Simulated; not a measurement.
**Rb3N (model cell, started as BiF3 type): phonons and vibrational spectra**

How does Rb3N (model cell, started as BiF3 type) vibrate, and is this structure a minimum?

Main program and level: unnamed code; DFT PBEsol, scalar-relativistic, plane waves, PAW.

The structure was built from a prototype and need not be the compound's stable phase.

## Step 1: The starting structure

It takes space group Fm-3m (No. 225, cubic). The conventional cell has a = 6.882 Å, b = 6.882 Å, c = 6.882 Å, α = 90.00°, β = 90.00°, γ = 90.00°. Nearest to N lie 14 Rb at 2.98 to 3.44 Å. Nearest to Rb lie 4 N at 2.98 Å and 4 Rb at 2.98 Å. Nearest to Rb lie 8 Rb at 2.98 Å and 6 N at 3.44 Å. Farther neighbours and most contacts between anions are not listed.

## Step 2: Coarse relaxation

The start is far from rest, so a relaxation with loose tolerances brings it close first.

File input.yaml:

```yaml
crystal:
  lattice:
    - [0.0, 3.44101, 3.44101]
    - [3.44101, 0.0, 3.44101]
    - [3.44101, 3.44101, 0.0]
  atoms:
    - { symbol: "N", position: [0.0, 0.0, 0.0] }
    - { symbol: Rb, position: [0.25, 0.25, 0.25] }
    - { symbol: Rb, position: [0.75, 0.75, 0.75] }
    - { symbol: Rb, position: [0.5, 0.5, 0.5] }
kpoints:
  mp_grid: { grid: [6, 6, 6] }
hamiltonian:
  xc: pbesol
scf:
  occupations: { method: gaussian, width: 0.1 }
output:
  forces: true
  stress: true
  eigenvalues: true
relax:
  adjacent_minimum: "off"
  f_tol: 0.05
  max_steps: 80
  cell: { stress_tol: 0.5 }
```

Run with:

```sh
$ dft run input.yaml --threads 4 --pin off --max-ram 7168MiB --backend cpu --events-out ev --progress --plain --runs-dir out
```

Numbers of over 12 decimals in the logs are rounded to 6 here.

What it wrote:

```text
The last accepted step is kept in <dir> (removed where the run ends without a failure and the disk answers)
Engine: dft, x86_64-unknown-linux-gnu
Pseudopotentials: kind: paw
Pseudopotential: N, paw, valence charge 5, recommended cutoff 420 eV (normal), N.paw
Pseudopotential: Rb, paw, valence charge 9, recommended cutoff 420 eV (normal), Rb.paw
Functional definition: PBEsol
  exchange = pbesol_x
[...]
F+E_penalty+E_count = -10026.23444904 eV   max|allowed force component| = 1.781e-16 eV/Å   (the final SCF, on the basis selected at the relaxed cell)
  cell:  # Å, volume = 107.5931 Å³
    - [0, 3.775010, 3.775010]
    - [3.775010, 0, 3.775010]
    - [3.775010, 3.775010, 0]
  atoms:
    - { symbol: N, position: [0, 0, 0] }
    - { symbol: Rb, position: [0.25, 0.25, 0.25] }
    - { symbol: Rb, position: [0.750000, 0.750000, 0.750000] }
    - { symbol: Rb, position: [0.5, 0.5, 0.5] }
[key lines of the parts left out:]
SCF converged after 6 iterations
Free energy (F): -10026.234449 eV
Fermi energy:    7.630029 eV
P = ⅓ Tr σ = 0.1462 GPa (1.462 kbar)
```

It took 2.6 s on 4 threads of Intel Xeon 6975P-C (Granite Rapids), shared host; peak memory 0.44 GiB; 7.2 s of CPU time.

Step by step:

```csv
step,energy less that of the first step (eV),largest force component (eV/Å),pressure (GPa),volume (Å³)
1,0.0000,0.0000,9.93,81.49
2,-0.4632,0.0000,3.02,93.99
3,-0.5402,0.0000,0.95,100.75
4,-0.5500,0.0000,0.17,104.19
5*,-0.5960,0.0000,0.68,104.19
6,-0.6022,0.0000,0.14,107.59
7*,-0.6045,0.0000,0.15,107.59
```

Relaxation steps marked * repeat the geometry before them on a plane-wave basis chosen anew for their cell, so energy and pressure can jump there.

Forces are held to the 48 operations that the run works with; a distortion that breaks them can't arise in this run.

| conventional cell, symmetrised | before | after | change |
| --- | --- | --- | --- |
| a (Å) | 6.882 | 7.550 | +9.7 % |
| b (Å) | 6.882 | 7.550 | +9.7 % |
| c (Å) | 6.882 | 7.550 | +9.7 % |
| volume (Å³/atom) | 20.37 | 26.90 | +32.0 % |

Final coordinates:

```
N Rb
1.0
     0.00000    3.77501    3.77501
     3.77501    0.00000    3.77501
     3.77501    3.77501    0.00000
N Rb
1 3
Direct
  0.00000 0.00000 0.00000
  0.25000 0.25000 0.25000
  0.75000 0.75000 0.75000
  0.50000 0.50000 0.50000
```

Numbers from this step:

- pressure: 0.1462 GPa
- volume per atom: 26.90 Å³
- gap on the k-mesh: 0 eV

In this step the volume went from 20.37 to 26.90 Å³/atom.

## Step 3: Bringing the structure to rest

The cell and atoms are relaxed, since residual forces and stress would shift the frequencies.

File input.yaml:

```yaml
crystal:
  lattice:
    - [0.0, 3.7750101935, 3.7750101935]
    - [3.7750101935, 0.0, 3.7750101935]
    - [3.7750101935, 3.7750101935, 0.0]
  atoms:
    - { symbol: "N", position: [0.0, 0.0, 0.0] }
    - { symbol: Rb, position: [0.25, 0.25, 0.25] }
    - { symbol: Rb, position: [0.75, 0.75, 0.75] }
    - { symbol: Rb, position: [0.5, 0.5, 0.5] }
kpoints:
  mp_grid: { grid: [8, 8, 8] }
hamiltonian:
  xc: pbesol
scf:
  occupations: { method: gaussian, width: 0.1 }
output:
  forces: true
  stress: true
  eigenvalues: true
  write_density: true
  write_potential: true
  elf: true
  volumetric_format: npy
relax:
  adjacent_minimum: "off"
  f_tol: 0.005
  max_steps: 80
  cell: { stress_tol: 0.05 }
```

What it wrote:

```text
[...]
Crystal: 4 atoms, lattice volume = 107.593 Å³
Basis set: ecut = 420 eV, 2085 PW (Γ), exchange–correlation on 72×72×72 points (8 copies of the dense FFT grid, shifted against one another)
Bands: 20, of which v1, the nominal top of the filled ones, is band 16 counted from 1 (15 counted from 0)
Symmetry: 48 space group operations
[...]
k-points: 29 of 512
[...]
SCF iter   1: F=—  HF=-10026.301383 eV  |F-HF|=—  |Δ(HF+E_count)|=         —  Δρ=1.60e-2  dr2=4.92e-1  ethr=1.77e-3  ⟨swp⟩=8.7  Hψ=3150  notcnv=0
[...]
SCF iter   6: F=-10026.234550 eV  HF=-10026.234550 eV  |F-HF|=3.80e-8  |Δ(HF+E_count)|=   6.88e-7  Δρ=8.02e-6  dr2=3.44e-8  ethr=3.13e-10  ⟨swp⟩=11.6  Hψ=5034  notcnv=0
SCF 1 converged in 6 iterations: F = -10026.234550 eV  dr2 = 3.44e-8
[...]
relax step   1: F+E_penalty+E_count = -10026.23454966 eV  Δ(F+E_penalty+E_count) = +0.000e0 eV  max|allowed force component| = 2.082e-17 eV/Å  Δτ_max = 0.0000 Å  P = +0.129 GPa  Ω = 107.593 Å³  (6 SCF iters, dr2 threshold 1.00e-7 eV, accepted)
Crystal: 4 atoms, lattice volume = 108.052 Å³
[...]
SCF iter   6: F=-10026.234560 eV  HF=-10026.234560 eV  |F-HF|=5.46e-12  |Δ(HF+E_count)|=   1.06e-9  Δρ=2.05e-7  dr2=4.58e-11  ethr=1.23e-11  ⟨swp⟩=5.5  Hψ=3528  notcnv=0
SCF 2 converged in 6 iterations: F = -10026.234560 eV  dr2 = 4.58e-11
relax step   2: F+E_penalty+E_count = -10026.23456023 eV  Δ(F+E_penalty+E_count) = -1.056e-5 eV  max|allowed force component| = 1.064e-16 eV/Å  Δτ_max = 0.0000 Å  P = +0.060 GPa  Ω = 108.052 Å³  energy of the carried Pulay correction = -2.592e-4 eV  (6 SCF iters, dr2 threshold 4.16e-8 eV, accepted)
Crystal: 4 atoms, lattice volume = 108.451 Å³
Basis set: ecut = 420 eV, 2109 PW (Γ), exchange–correlation on 72×72×72 points (8 copies of the dense FFT grid, shifted against one another)
[...]
SCF iter   6: F=-10026.234411 eV  HF=-10026.234411 eV  |F-HF|=3.64e-12  |Δ(HF+E_count)|=  6.64e-10  Δρ=2.00e-7  dr2=3.96e-11  ethr=1.03e-11  ⟨swp⟩=5.1  Hψ=3493  notcnv=0
SCF 3 converged in 6 iterations: F = -10026.234411 eV  dr2 = 3.96e-11
relax step   3: F+E_penalty+E_count = -10026.23441058 eV  Δ(F+E_penalty+E_count) = +1.497e-4 eV  max|allowed force component| = 2.151e-16 eV/Å  Δτ_max = 0.0000 Å  P = +0.001 GPa  Ω = 108.451 Å³  energy of the carried Pulay correction = -4.841e-4 eV  (6 SCF iters, accepted)
[...]
SCF iter   6: F=-10026.234879 eV  HF=-10026.234879 eV  |F-HF|=3.64e-12  |Δ(HF+E_count)|=  1.82e-12  Δρ=1.41e-8  dr2=1.35e-13  ethr=1.00e-12  ⟨swp⟩=4.1  Hψ=2674  notcnv=0
SCF 4 converged in 6 iterations: F = -10026.234879 eV  dr2 = 1.35e-13
relax step   4: F+E_penalty+E_count = -10026.23487875 eV  Δ(F+E_penalty+E_count) = -4.682e-4 eV  max|allowed force component| = 1.966e-16 eV/Å  Δτ_max = 0.0000 Å  P = +0.007 GPa  Ω = 108.451 Å³  stress off target by 7.46e-3 GPa  SCF on the basis re-selected at this cell (its energy is not comparable with the rows above)  (6 SCF iters)
[...]
SCF converged after 6 iterations
Free energy (F): -10026.234879 eV
[...]
Internal energy: -10026.234255 eV  (E = F + TS)
E sigma→0 (E₀):  -10026.234567 eV
Entropy (-TS):   -0.000624 eV (-0.156 meV/atom)
Fermi energy:    7.568527 eV
[...]
--- Stress (GPa, compression-positive) ---
        0.007463       0.000000      -0.000000
        0.000000       0.007463       0.000000
       -0.000000       0.000000       0.007463
  P = ⅓ Tr σ = 0.0075 GPa (0.075 kbar)
--- Band table (eV; the first three rows and the last of 29) ---
  k-point 0: bands = [... 12 lower, -3.1551, 7.0969, 7.0969, 7.0969, 7.4699, 8.8528, 8.8528, 11.7433]
  k-point 1: bands = [... 12 lower, -3.0942, 6.7571, 7.0597, 7.0597, 8.0962, 9.0983, 9.0983, 11.3888]
  k-point 2: bands = [... 12 lower, -3.0020, 6.6167, 7.0106, 7.0106, 9.0001, 9.7258, 9.7258, 10.7626]
  k-point 28: bands = [... 12 lower, -2.8910, 6.9725, 6.9725, 7.2936, 9.7870, 9.9360, 9.9360, 10.2572]
--- Relaxed structure (3 steps of the walk, 3 accepted, 1 SCFs on fresh bases) ---
[...]
cell:  # Å, volume = 108.4514 Å³
    - [0, 3.785022, 3.785022]
    - [3.785022, 0, 3.785022]
    - [3.785022, 3.785022, 0]
  atoms:
    - { symbol: N, position: [0, 0, 0] }
    - { symbol: Rb, position: [0.250000, 0.250000, 0.250000] }
    - { symbol: Rb, position: [0.75, 0.75, 0.75] }
    - { symbol: Rb, position: [0.500000, 0.500000, 0.500000] }
```

Run time: 2.8 s. Hardware: 4 threads; peak memory 0.49 GiB.

Relaxation path:

```
step  energy less that of the first step (eV)  largest force component (eV/Å)  pressure (GPa)  volume (Å³)
   1                                   0.0000                          0.0000            0.13       107.59
   2                                   0.0000                          0.0000            0.06       108.05
   3                                   0.0001                          0.0000            0.00       108.45
  4*                                  -0.0003                          0.0000            0.01       108.45
```

Relaxation steps marked * repeat the geometry before them on a plane-wave basis chosen anew for their cell, so energy and pressure can jump there.

Forces are held to the 48 operations that the run works with; a distortion that breaks them can't arise in this run.

```csv
"conventional cell, symmetrised",before,after,change
a (Å),7.550,7.570,+0.3 %
b (Å),7.550,7.570,+0.3 %
c (Å),7.550,7.570,+0.3 %
volume (Å³/atom),26.90,27.11,+0.8 %
```

Final coordinates:

```xyz
4
Lattice="0.0000 3.7850 3.7850 3.7850 0.0000 3.7850 3.7850 3.7850 0.0000" Properties=species:S:1:pos:R:3 pbc="T T T"
N     0.0000    0.0000    0.0000
Rb    1.8925    1.8925    1.8925
Rb    5.6775    5.6775    5.6775
Rb    3.7850    3.7850    3.7850
```

This step gave:

- pressure: 0.007463 GPa
- volume per atom: 27.11 Å³

Electrostatic potential energy in the ac plane of the conventional cell at fractional y = 0.000, with atoms of N and Rb within 0.2 Å of it. With pseudopotentials it is smooth inside the atoms' cores, unlike the true potential.

Ten even steps from '_' (-82 eV) to '@' (13 eV), each cell a mean:
```
--**@@@@@@@@@@%%**..____==%%@@@@@@@@@@%%==
##@@@@@@@@@@@@@@%%++::==##%%@@@@@@@@@@@@%%
@@@@@@@@@@@@@@@@%%%%##%%%%@@@@@@@@@@@@@@@@
@@@@@@@@@@@@@@@@@@@@@@@@@@@@@@@@@@@@@@@@@@
@@@@@@@@@@@@@@@@@@@@@@@@@@@@@@@@@@@@@@@@@@
@@@@@@@@@@@@@@@@@@@@@@@@@@@@@@@@@@@@@@@@@@
@@@@@@@@@@@@@@@@@@@@@@@@@@@@@@@@@@@@@@@@@@
%%%%%%@@@@@@@@@@@@@@@@@@@@@@@@@@@@@@@@%%%%
--++%%@@@@@@@@@@@@@@##%%@@@@@@@@@@@@%%##==
__..**%%@@@@@@@@@@**--==%%@@@@@@@@@@%%==__
____**%%@@@@@@@@@@++::--##@@@@@@@@@@##::__
__--##%%@@@@@@@@@@##++**@@@@@@@@@@@@%%++..
**##%%@@@@@@@@@@@@@@@@@@@@@@@@@@@@@@%%%%**
%%%%@@@@@@@@@@@@@@@@@@@@@@@@@@@@@@@@@@@@%%
@@@@@@@@@@@@@@@@@@@@@@@@@@@@@@@@@@@@@@@@@@
@@@@@@@@@@@@@@@@@@@@@@@@@@@@@@@@@@@@@@@@@@
@@@@@@@@@@@@@@@@@@@@@@@@@@@@@@@@@@@@@@@@@@
@@@@@@@@@@@@@@@@@@%%%%%%@@@@@@@@@@@@@@@@@@
@@@@@@@@@@@@@@@@%%##****%%%%@@@@@@@@@@@@@@
++##@@@@@@@@@@%%##--__..++%%@@@@@@@@@@@@**
::++@@@@@@@@@@%%**______--%%@@@@@@@@@@##--
```
Columns run along a (7.6 Å; values clipped at the 3rd and 97th percentile), rows up along c (7.6 Å), edges of the conventional cell, whose origin can differ from the input's. Atoms in or near the plane, at fractional coordinates: N at (0.00, 0.00), N at (0.50, 0.50), Rb at (0.50, 0.00), Rb at (0.00, 0.50).

Valence density in the ac plane of the conventional cell at fractional y = 0.000, with atoms of N and Rb within 0.2 Å of it. It is the smooth field of the valence electrons, not physical close to the nuclei.

Ten even steps from '_' (0.0 e/Å³) to '@' (3.4 e/Å³), each cell a mean:
```
%%++..__________--++==++==..__________--##
--::____________..--++==::____________..--
__________________......__________________
__________________________________________
__________________________________________
__________________________________________
__________________________________________
....____________________________________..
++--..____________::----..____________::==
++++::__________..++%%##--__________..==++
--++--__________..**@@%%--__________..++==
++++::__________..--**++::__________..--++
--::______________......______________..--
__________________________________________
__________________________________________
__________________________________________
__________________________________________
__________________________________________
....______________::--::..______________..
**--..__________::++++++--..__________::++
@@**..__________--++--++++..__________--%%
```
Columns run along a (7.6 Å), rows up along c (7.6 Å), edges of the conventional cell, whose origin can differ from the input's. Atoms in or near the plane, at fractional coordinates: N at (0.00, 0.00), N at (0.50, 0.50), Rb at (0.50, 0.00), Rb at (0.00, 0.50).

ELF in the ac plane of the conventional cell at fractional y = 0.000, with atoms of N and Rb within 0.2 Å of it. It is the smooth field of the valence electrons, not physical close to the nuclei.

Ten even steps from '0' (0.02) to '9' (0.85), each cell a mean:
```
599741169836982036896
998631048999961025799
886310014798620012578
653100000233100001256
321000000000000000123
000000001232210000000
320000013566421000012
874100136888752100268
998301368999874201699
489511479957986203896
179611579835986303993
799501478989985202798
997200257899863100489
652000125777631000146
100000012454310000001
110000000111100000011
442100000011000000134
765210002565310001367
987520027999840013689
898641059978972025899
389741169714983036895
```
Columns run along a (7.6 Å), rows up along c (7.6 Å), edges of the conventional cell, whose origin can differ from the input's. Atoms in or near the plane, at fractional coordinates: N at (0.00, 0.00), N at (0.50, 0.50), Rb at (0.50, 0.00), Rb at (0.00, 0.50).

In this step the volume went from 26.90 to 27.11 Å³/atom.

## Step 4: Tight relaxation

Phonons need a cell at rest on their own settings, so the relaxation is repeated with tight tolerances on forces and stress on the k mesh and occupations of the first response run.

File input.yaml:

```yaml
crystal:
  lattice:
    - [0.0, 3.7850220058, 3.7850220058]
    - [3.7850220058, 0.0, 3.7850220058]
    - [3.7850220058, 3.7850220058, 0.0]
  atoms:
    - { symbol: "N", position: [0.0, 0.0, 0.0] }
    - { symbol: Rb, position: [0.25, 0.25, 0.25] }
    - { symbol: Rb, position: [0.75, 0.75, 0.75] }
    - { symbol: Rb, position: [0.5, 0.5, 0.5] }
kpoints:
  mp_grid: { grid: [8, 8, 8] }
hamiltonian:
  xc: pbesol
scf:
  occupations: { method: methfessel_paxton, width: 0.15 }
output:
  forces: true
  stress: true
  eigenvalues: true
relax:
  adjacent_minimum: "off"
  f_tol: 0.001
  max_steps: 60
  cell: { stress_tol: 0.01 }
```

What it wrote:

```text
[...]
Crystal: 4 atoms, lattice volume = 108.451 Å³
Basis set: ecut = 420 eV, 2109 PW (Γ), exchange–correlation on 72×72×72 points (8 copies of the dense FFT grid, shifted against one another)
Bands: 20, of which v1, the nominal top of the filled ones, is band 16 counted from 1 (15 counted from 0)
Symmetry: 48 space group operations
[...]
k-points: 29 of 512
[...]
--- Relaxed structure (2 steps of the walk, 2 accepted, 1 SCFs on fresh bases) ---
[...]
cell:  # Å, volume = 108.3864 Å³
    - [0, 3.784265, 3.784265]
    - [3.784265, 0, 3.784265]
    - [3.784265, 3.784265, 0]
  atoms:
    - { symbol: N, position: [0, 0, 0] }
    - { symbol: Rb, position: [0.25, 0.25, 0.25] }
    - { symbol: Rb, position: [0.75, 0.75, 0.75] }
    - { symbol: Rb, position: [0.5, 0.5, 0.5] }
[key lines of the parts left out:]
SCF converged after 8 iterations
Free energy (F): -10026.231617 eV
Fermi energy:    7.473029 eV
P = ⅓ Tr σ = -0.0092 GPa (-0.092 kbar)
```

It took 2.1 s on 4 threads; peak memory 0.48 GiB.

Little changed from the start: no atom moved by 0.005 Å and no cell edge by 0.1 %.

Numbers from this step:

- pressure: -0.009181 GPa
- volume per atom: 27.10 Å³

The forces vanish by symmetry and the pressure is -0.009 GPa, within the tolerances set. The cell now holds 27.10 Å³/atom.

(Part 1 of 2 ends here.)

[Logs are printed without paths, hosts, clocks, repeated set-up lines and the standing remarks that a program may print on its own settings, such as how far it seeks lower states.]

[Hosts, paths, dates, database ids (printed as entryN), source tags and the programs' standing remarks are cut or masked in the printed files.]
